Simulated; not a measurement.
# Photoemission of amorphous ZrO2, part 2 of 3

Wanted: XPS lines and valence band of amorphous ZrO2, from a random start taken through short hot and cool dynamics.

DFT, LDA, plane-wave PAW, scalar-relativistic; PAW set soft_1.

So far. Step 5 (Dynamics at 300 K): Beyond half the shortest lattice vector, 3.9 Å, g(r) counts periodic images.

## (6) Relaxing the atoms

The quenched cell is relaxed to a local minimum.

File input.yaml:

```yaml
crystal:
  lattice:
    - [7.7870889383, 0.0, 0.0]
    - [0.0, 7.7870889383, 0.0]
    - [0.0, 0.0, 7.7870889383]
  atoms:
    - { symbol: Zr, position: [0.4401691748, 0.7062083304, 0.7820846489] }
    - { symbol: Zr, position: [0.1748677644, -0.0473342153, 0.5707227007] }
    - { symbol: Zr, position: [0.142636608, 1.3211449219, 0.9254376208] }
    - { symbol: Zr, position: [0.6811322725, 0.9693736546, 0.0231946106] }
    - { symbol: Zr, position: [0.4003468756, 0.2617649005, 0.2920804786] }
    - { symbol: Zr, position: [0.0291120037, 0.330220803, 0.4909955421] }
    - { symbol: Zr, position: [0.5902396657, 0.3364972018, 0.6823744604] }
    - { symbol: Zr, position: [0.9254743334, 0.6993578805, 0.7919446433] }
[... 24 atom lines left out ...]
    - { symbol: O, position: [0.4743905107, 0.8010482652, 0.0253673155] }
    - { symbol: O, position: [0.4273311989, 0.8603015437, 0.5416601852] }
    - { symbol: O, position: [0.1859205472, 0.7760193877, 0.7771841313] }
    - { symbol: O, position: [0.7262146608, 0.8250492311, 0.2909741486] }
kpoints:
  mp_grid: { grid: [2, 2, 2] }
scf:
  occupations: { method: fermi_dirac, width: 0.03 }
  n_extra_bands: 26
hamiltonian:
  xc: lda
  pseudopotentials: { kind: paw, paw: { folder: soft_1 }, xc_functional: pbe }
output:
  forces: true
relax:
  f_tol: 0.05
  max_steps: 60
```

The run is started by

```bash
> dft run input.yaml --threads 8 --pin off --max-ram 23552MiB --backend cpu --events-out ev --progress --plain --runs-dir out
```

The job ended after 27 s (8 threads of Intel Xeon 6975P-C (Granite Rapids), shared host; peak memory 2.9 GiB; 3.3 min of CPU time).

The steps of the relaxation:

```
step  energy less that of the first step (eV)  largest force component (eV/Å)
   1                                   0.0000                          2.3876
   2                                  -1.1185                          0.9919
   3                                  -1.6667                          0.3007
   4                                  -1.6706                          0.3521
   5                                  -1.7261                          0.0736
   6                                  -1.7284                          0.0200
```

The atoms that moved most (Å):

```
atom      dx      dy      dz  length
 O27   0.066   0.152  -0.264   0.312
 O36  -0.199  -0.219   0.086   0.308
 O20  -0.133  -0.194   0.129   0.269
 O14   0.256   0.029  -0.004   0.258
 Zr2   0.217   0.029  -0.136   0.257
 O34   0.157  -0.132   0.024   0.206
 O25  -0.158  -0.031   0.117   0.199
 Zr3  -0.046   0.031  -0.176   0.185
```

The relaxed structure:

```cif
data_structure
_symmetry_space_group_name_H-M 'P 1'
_symmetry_Int_Tables_number 1
_cell_length_a 7.7871
_cell_length_b 7.7871
_cell_length_c 7.7871
_cell_angle_alpha 90.000
_cell_angle_beta 90.000
_cell_angle_gamma 90.000
_cell_volume 472.20
loop_
_atom_site_label
_atom_site_type_symbol
_atom_site_fract_x
_atom_site_fract_y
_atom_site_fract_z
_atom_site_occupancy
Zr1 Zr 0.45989 0.69941 0.78578 1
Zr2 Zr 0.20267 0.95638 0.55326 1
Zr3 Zr 0.13678 0.32518 0.90278 1
Zr4 Zr 0.67727 0.97382 0.03755 1
Zr5 Zr 0.38821 0.24611 0.28294 1
Zr6 Zr 0.02577 0.33095 0.49131 1
Zr7 Zr 0.57845 0.33071 0.69791 1
Zr8 Zr 0.93562 0.71116 0.80273 1
Zr9 Zr 0.68739 0.97559 0.50308 1
Zr10 Zr 0.76947 0.39794 0.07355 1
Zr11 Zr 0.44376 0.64927 0.34416 1
Zr12 Zr 0.96485 0.72235 0.26281 1
O13 O 0.90589 0.84820 0.03821 1
O14 O 0.70351 0.86921 0.76146 1
O15 O 0.01725 0.49079 0.69025 1
O16 O 0.62706 0.20715 0.92008 1
O17 O 0.12460 0.16722 0.69564 1
O18 O 0.54081 0.45423 0.20309 1
O19 O 0.55860 0.55168 0.55869 1
O20 O 0.62247 0.11128 0.25707 1
O21 O 0.29618 0.20994 0.05699 1
O22 O 0.89131 0.48118 0.31552 1
O23 O 0.00521 0.54836 0.01820 1
O24 O 0.93283 0.21574 0.02514 1
O25 O 0.45667 0.15593 0.54908 1
O26 O 0.79064 0.21282 0.56093 1
O27 O 0.94564 0.85429 0.52194 1
O28 O 0.70765 0.53978 0.85880 1
O29 O 0.15178 0.13652 0.36827 1
O30 O 0.21072 0.78404 0.32520 1
O31 O 0.36637 0.45929 0.81512 1
O32 O 0.26103 0.45311 0.38987 1
O33 O 0.48839 0.80356 0.02226 1
O34 O 0.44749 0.84341 0.54475 1
O35 O 0.19594 0.79041 0.76444 1
O36 O 0.70065 0.79689 0.30200 1
```

This step gave:

```yaml
free_energy: -62316.7573 eV
fermi_energy: 10.23 eV
gap_by_band_count: 3.372 eV
```

The relaxation ends 48 meV an atom lower, with a largest force component of 0.020 eV/Å.

## (7) Valence states

First the ground state, then the DOS by atom and shell, which the cross sections turn into spectra.

File input.yaml:

```yaml
crystal:
  lattice:
    - [7.7870889383, 0.0, 0.0]
    - [0.0, 7.7870889383, 0.0]
    - [0.0, 0.0, 7.7870889383]
  atoms:
    - { symbol: Zr, position: [0.4598886958, 0.6994064219, 0.7857810337] }
    - { symbol: Zr, position: [0.2026741168, -0.0436159957, 0.5532578766] }
    - { symbol: Zr, position: [0.1367779431, 1.32518364, 0.9027810682] }
    - { symbol: Zr, position: [0.677271615, 0.97381928, 0.0375486752] }
    - { symbol: Zr, position: [0.3882103283, 0.2461081607, 0.282941612] }
    - { symbol: Zr, position: [0.0257694568, 0.3309516153, 0.4913133488] }
    - { symbol: Zr, position: [0.5784498018, 0.3307104386, 0.6979084222] }
    - { symbol: Zr, position: [0.9356183234, 0.7111561407, 0.8027339003] }
[... 24 atom lines left out ...]
    - { symbol: O, position: [0.4883910331, 0.8035634992, 0.0222611057] }
    - { symbol: O, position: [0.4474922219, 0.8434141151, 0.5447491564] }
    - { symbol: O, position: [0.1959421564, 0.7904113321, 0.764435595] }
    - { symbol: O, position: [0.7006544429, 0.796888636, 0.3019954327] }
kpoints:
  mp_grid: { grid: [2, 2, 2] }
scf:
  occupations: { method: fermi_dirac, width: 0.03 }
  n_extra_bands: 26
hamiltonian:
  xc: lda
  pseudopotentials: { kind: paw, paw: { folder: soft_1 }, xc_functional: pbe }
output:
  forces: true
  stress: true
  dos:
    projected:
      site_lists:
        Zr: [0, 1, 2, 3, 4, 5, 6, 7, 8, 9, 10, 11]
        O: [12, 13, 14, 15, 16, 17, 18, 19, 20, 21, 22, 23, 24, 25, 26, 27, 28, 29, 30, 31, 32, 33, 34, 35]
    de: 0.05
    e_range: [-30, 12]
    method: { smearing: { sigma: 0.15, scheme: gaussian } }
  write_density: true
  write_potential: true
  elf: true
  volumetric_format: npy
```

Run time: 10 s. Hardware: 8 threads; peak memory 2.9 GiB; 71 s of CPU time.

A gap read on the k-mesh alone can miss the band edges.

Numbers from this step:

```yaml
pressure: -7.273 GPa
gap_on_the_k_mesh: 3.372 eV
zero_of_energy: valence-band maximum
share_of_occupied_states_in_no_projected_shell: 0.0043 of the occupied states in the window
```

The DOS has structure finer than the step of the table below, so its rows give means over 1 eV, whole bins alone (the curve runs from -28.3 to 5.01 eV). Peaks (eV: height): total -25.8: 72.3, -16.1: 37.6, -1.6: 37.8; O 2p -1.3: 33.4; Zr 4d -16.2: 4.60, -4.2: 8.06; Zr 5s -26.1: 0.381, -16.5: 1.83, -4.4: 0.796; Zr 5p -15.5: 1.96, -14.9: 0.919, -1.9: 0.435.

DOS against E, zero at the valence-band maximum; means over each step; values in states/eV/cell:

```
E (eV)    total    O 2p    Zr 4d    Zr 5s    Zr 5p     O 2s  Zr 4p
   -27     1.61  0.0308   0.0118  0.00991        0    0.102   1.46
   -26     56.4    1.33    0.277    0.262        0     1.65   52.9
   -25     14.0   0.376   0.0383   0.0300        0    0.122   13.4
   -24        0       0        0        0        0        0      0
   -23        0       0        0        0        0        0      0
   -22        0       0        0        0        0        0      0
   -21        0       0        0        0        0        0      0
   -20        0       0        0        0        0        0      0
   -19        0       0        0        0        0        0      0
   -18   0.0863  2.6e-4  0.00276   0.0233  0.00168   0.0581      0
   -17     7.07  0.0314    0.536     1.08    0.255     5.15      0
   -16     31.4  0.0799     3.37     1.21     1.42     25.2      0
   -15     9.49  0.0213    0.699    0.198    0.698     7.85      0
   -14  0.00147       0   1.3e-4   3.6e-5   1.1e-4  0.00119      0
   -13        0       0        0        0        0        0      0
   -12        0       0        0        0        0        0      0
   -11        0       0        0        0        0        0      0
   -10        0       0        0        0        0        0      0
    -9        0       0        0        0        0        0      0
    -8        0       0        0        0        0        0      0
    -7        0       0        0        0        0        0      0
    -6        0       0        0   1.9e-6        0        0      0
    -5     11.9    8.09     3.14    0.416    0.104   0.0665      0
    -4     30.3    21.3     7.64    0.640    0.352    0.191      0
    -3     31.0    24.0     5.53    0.624    0.384    0.301      0
    -2     33.7    28.6     3.61    0.393    0.409    0.311      0
    -1     33.0    30.1     1.82    0.151    0.310    0.174      0
     0     4.20    3.93    0.191  0.00830   0.0169   0.0153      0
     1        0       0        0        0        0        0      0
     2        0       0        0        0        0        0      0
     3     2.01   0.226     1.70   0.0266  0.00222   0.0178      0
     4     21.5    2.48     17.9    0.358   0.0243    0.286      0
```

Sums over each group's atoms; a table of it gives point samples, which can step over narrow peaks. DOS of the group against E, zero at the valence-band maximum; values in states/eV:

```
E (eV)  O: O 2p  Zr: Zr 4d  Zr: Zr 5s  Zr: Zr 5p  O: O 2s  Zr: Zr 4p
   -27   1.5e-4     6.3e-5     5.2e-5          0   5.6e-4          0
   -26     1.49      0.334      0.352          0     1.87       57.0
   -25    0.101    0.00780    0.00576          0   0.0237       4.08
   -24        0          0          0          0        0          0
   -23        0          0          0          0        0          0
   -22        0          0          0          0        0          0
   -21        0          0          0          0        0          0
   -20        0          0          0          0        0          0
   -19        0          0          0          0        0          0
   -18        0          0     1.1e-4     5.9e-6   2.7e-4          0
   -17   0.0261      0.342      0.952      0.226     3.94          0
   -16   0.0856       4.07       1.18       1.53     28.9          0
   -15   0.0241      0.714      0.229      0.702     7.68          0
   -14        0          0          0          0        0          0
   -13        0          0          0          0        0          0
   -12        0          0          0          0        0          0
   -11        0          0          0          0        0          0
   -10        0          0          0          0        0          0
    -9        0          0          0          0        0          0
    -8        0          0          0          0        0          0
    -7        0          0          0          0        0          0
    -6        0          0          0          0        0          0
    -5     8.74       3.21      0.534      0.105   0.0733          0
    -4     21.2       7.75      0.580      0.364    0.187          0
    -3     23.2       5.28      0.656      0.351    0.316          0
    -2     28.3       3.48      0.401      0.418    0.305          0
    -1     32.1       1.80      0.137      0.324    0.172          0
     0     2.66      0.142    0.00397    0.00492  0.00764          0
     1        0          0          0          0        0          0
     2        0          0          0          0        0          0
     3   0.0124     0.0984    0.00151     1.3e-4   9.0e-4          0
     4     2.51       17.9      0.358     0.0235    0.261          0
```

Simulated valence spectra by photon energy, shown to 13 eV, since a deeper line would dwarf them at some energies; the 100 % can be that line's tail at the edge; this run's widths, added to any smearing of the DOS itself: Gaussian 0.3 eV, Lorentzian 0.1 eV. The intensity by binding energy, zero at the valence-band maximum; values in % of the maximum within 13 eV:

```
binding energy (eV)  21.2 eV  60 eV  1486.7 eV  5414.7 eV
               -1.0    0.833  0.820      0.670      0.839
               -0.5     1.62   1.64       1.11       1.21
                0.0     10.3   10.8       5.45       4.45
                0.5     47.8   50.8       23.7       18.8
                1.0     91.3   95.4       48.8       41.3
                1.5     99.7   99.8       63.3       59.8
                2.0     91.8   87.6       67.3       67.8
                2.5     87.0   77.8       73.3       76.0
                3.0     87.8   73.8       82.3       87.9
                3.5     94.5   73.6       95.7       97.5
                4.0     92.5   67.4      100.0       98.9
                4.5     79.7   56.4       89.6       92.8
                5.0     38.3   27.6       43.0       48.8
                5.5     3.16   2.37       3.65       4.38
                6.0     1.17  0.911       1.47       1.97
                6.5    0.707  0.571       1.01       1.51
                7.0    0.491  0.408      0.806       1.33
                7.5    0.366  0.313      0.709       1.27
                8.0    0.286  0.252      0.663       1.27
                8.5    0.230  0.211      0.650       1.31
                9.0    0.190  0.182      0.660       1.38
                9.5    0.160  0.161      0.691       1.49
               10.0    0.136  0.147      0.743       1.63
               10.5    0.118  0.139      0.820       1.82
               11.0    0.103  0.135      0.929       2.08
               11.5        -  0.136       1.08       2.42
               12.0        -  0.144       1.30       2.91
               12.5        -  0.162       1.64       3.63
```

Maxima picked by a test of local sharpness, so broad peaks and shoulders can be missing; peaks within 0.45 eV of a curve's cut are left out. Valence peaks, by row:

```
photon energy (eV)  binding energy (eV)  height (% of the maximum within 13 eV)  main shell  its share (%)
              21.2                3.417                                   94.99        O 2p          66.42
              21.2                1.567                                     100        O 2p          85.46
                60                25.82                                   47.46       Zr 4p          84.76
                60                16.07                                   45.72        O 2s          96.26
                60                3.367                                   75.29        O 2p          96.45
                60                1.417                                     100        O 2p          98.65
              1487                25.82                                    2943       Zr 4p          98.83
              1487                16.07                                   611.2        O 2s          92.27
              1487                3.967                                     100       Zr 4d          74.45
              1487                1.817                                    68.1       Zr 4d          49.59
              5415                25.82                                    9336       Zr 4p          99.24
              5415                16.07                                    1238        O 2s          93.48
              5415                4.267                                     100       Zr 4d           60.7
              5415                3.417                                   97.76       Zr 4d          54.67
```

The intensity has structure finer than the step of the table below, so its rows give means over 2 eV, whole bins alone (the curve runs from -28.3 to 1.41 eV). Peaks (eV: height): Zr L-beta2 -16.0: 31.8, -3.8: 100.0; O K -1.4: 100.0; O K, E along x -1.6: 96.1; O K, E along y -1.4: 101; O K, E along z -1.3: 104.

Shapes are the site's partial DOS without matrix elements, which overweights lines from ligand s bands. Table of intensity by emission energy less the core level's binding energy, zero at the valence-band maximum; means over each step; values in % of the unpolarised maximum:

```
emission energy less the core level's binding energy (eV)  Zr L-beta2     O K  O K, E along x  O K, E along y  O K, E along z
                                                      -26        2.38    2.56            2.46            2.70            2.53
                                                      -24        1.20   0.164           0.179           0.142           0.170
                                                      -22        1.16  0.0356          0.0353          0.0359          0.0355
                                                      -20        2.14  0.0357          0.0356          0.0359          0.0357
                                                      -18        8.15  0.0619          0.0591          0.0660          0.0607
                                                      -16        26.5   0.229           0.221           0.237           0.228
                                                      -14        8.80  0.0876          0.0902          0.0868          0.0856
                                                      -12        3.32   0.111           0.111           0.110           0.110
                                                      -10        3.57   0.184           0.185           0.184           0.184
                                                       -8        6.80   0.389           0.391           0.387           0.389
                                                       -6        27.7    4.54            4.75            4.42            4.45
                                                       -4        90.3    61.5            62.5            60.6            61.3
                                                       -2        65.0    88.1            85.9            90.5            88.0
                                                        0        20.2    29.2            30.1            27.7            29.8
```

Sums over each group's atoms; left-over states aren't shared out by site. Site centres, by row:

```
group  element  shell  occupied states  centre of occupied part (eV)  centre up to the window's top (eV)
   Zr       Zr     5s            5.039                        -11.18                              -9.184
   Zr       Zr     4p            67.75                        -25.83                              -25.83
   Zr       Zr     5p            3.949                        -10.57                               -10.4
   Zr       Zr     4d            26.86                        -5.733                             -0.2097
    O        O     2s            41.21                        -16.06                              -15.72
    O        O     2p              118                        -2.808                              -2.527
```

Valence density in the ab plane at fractional z = 0.038, with atoms of Zr and O within 0.2 Å of it. It is the smooth field of the valence electrons, not physical close to the nuclei.

Ten even steps from '_' (0.0 e/Å³) to '@' (6.9 e/Å³), each cell a mean:
```
________________________..==++++++..________
________________________..::==++--....::--..
__________________..::--....::::..__::##%%==
__________________::####--__________::##@@==
__________________--%%%%--__________..----..
__________________..----..__________________
____________________________________________
..__________________________________________
++::____________________________________..--
@@++..__________________________________..**
##--..__________________________....____..==
::..__________________________..----::..__..
______________________________--++++==..____
______________________________--++++==..____
______________________________..----::....__
..________..::::________________......::----
::______..==##**::__________________..==%%##
::______..==%%##::__________________..==%%##
__________..--::..____________________..--::
____________________________________________
__________________________..----::__________
__________________________--++++==..________
```
Columns run along a (7.8 Å), rows up along b (7.8 Å). Atoms in or near the plane, at fractional coordinates: Zr at (0.68, 0.97), O at (0.91, 0.85), O at (0.30, 0.21), O at (0.01, 0.55), O at (0.93, 0.22), O at (0.49, 0.80).

ELF in the ab plane at fractional z = 0.038, with atoms of Zr and O within 0.2 Å of it. It is the smooth field of the valence electrons, not physical close to the nuclei.

Values, 12 rows by 16 columns, each cell a mean:
```
0.43 0.11 0.01 0.00 0.01 0.06 0.28 0.46 0.29 0.56 0.58 0.56 0.56 0.42 0.72 0.68
0.71 0.26 0.02 0.00 0.02 0.30 0.71 0.77 0.73 0.49 0.43 0.46 0.33 0.73 0.56 0.74
0.45 0.12 0.01 0.01 0.03 0.37 0.77 0.71 0.68 0.73 0.26 0.06 0.31 0.71 0.73 0.71
0.26 0.23 0.08 0.01 0.01 0.18 0.52 0.69 0.66 0.42 0.11 0.03 0.08 0.21 0.24 0.21
0.76 0.75 0.43 0.07 0.01 0.02 0.06 0.10 0.08 0.04 0.05 0.08 0.06 0.10 0.46 0.72
0.63 0.80 0.51 0.10 0.02 0.02 0.02 0.04 0.09 0.07 0.07 0.20 0.28 0.20 0.53 0.74
0.62 0.45 0.16 0.04 0.03 0.03 0.02 0.07 0.17 0.11 0.21 0.68 0.67 0.68 0.30 0.51
0.16 0.12 0.21 0.14 0.29 0.32 0.12 0.03 0.06 0.06 0.25 0.73 0.66 0.68 0.27 0.26
0.60 0.18 0.18 0.45 0.73 0.76 0.61 0.11 0.09 0.32 0.32 0.27 0.32 0.42 0.68 0.73
0.77 0.26 0.21 0.73 0.67 0.70 0.74 0.17 0.15 0.48 0.54 0.29 0.15 0.65 0.71 0.65
0.53 0.14 0.15 0.59 0.75 0.72 0.49 0.08 0.07 0.18 0.27 0.26 0.13 0.33 0.66 0.69
0.05 0.01 0.02 0.14 0.23 0.17 0.06 0.03 0.08 0.58 0.68 0.69 0.63 0.12 0.12 0.10
```
Columns run along a (7.8 Å), rows up along b (7.8 Å). Atoms in or near the plane, at fractional coordinates: Zr at (0.68, 0.97), O at (0.91, 0.85), O at (0.30, 0.21), O at (0.01, 0.55), O at (0.93, 0.22), O at (0.49, 0.80).

(Continued in part 3 of 3.)

[Logs are printed without paths, hosts, clocks, repeated set-up lines and the standing remarks that a program may print on its own settings, such as how far it seeks lower states.]

[Hosts, paths, dates, database ids (printed as entryN), source tags and the programs' standing remarks are cut or masked in the printed files.]

[Maps of the electrostatic potential energy from the program leave out the sawtooth potential of an applied field or a dipole correction, so their vacuum need not be flat; work functions include it.]
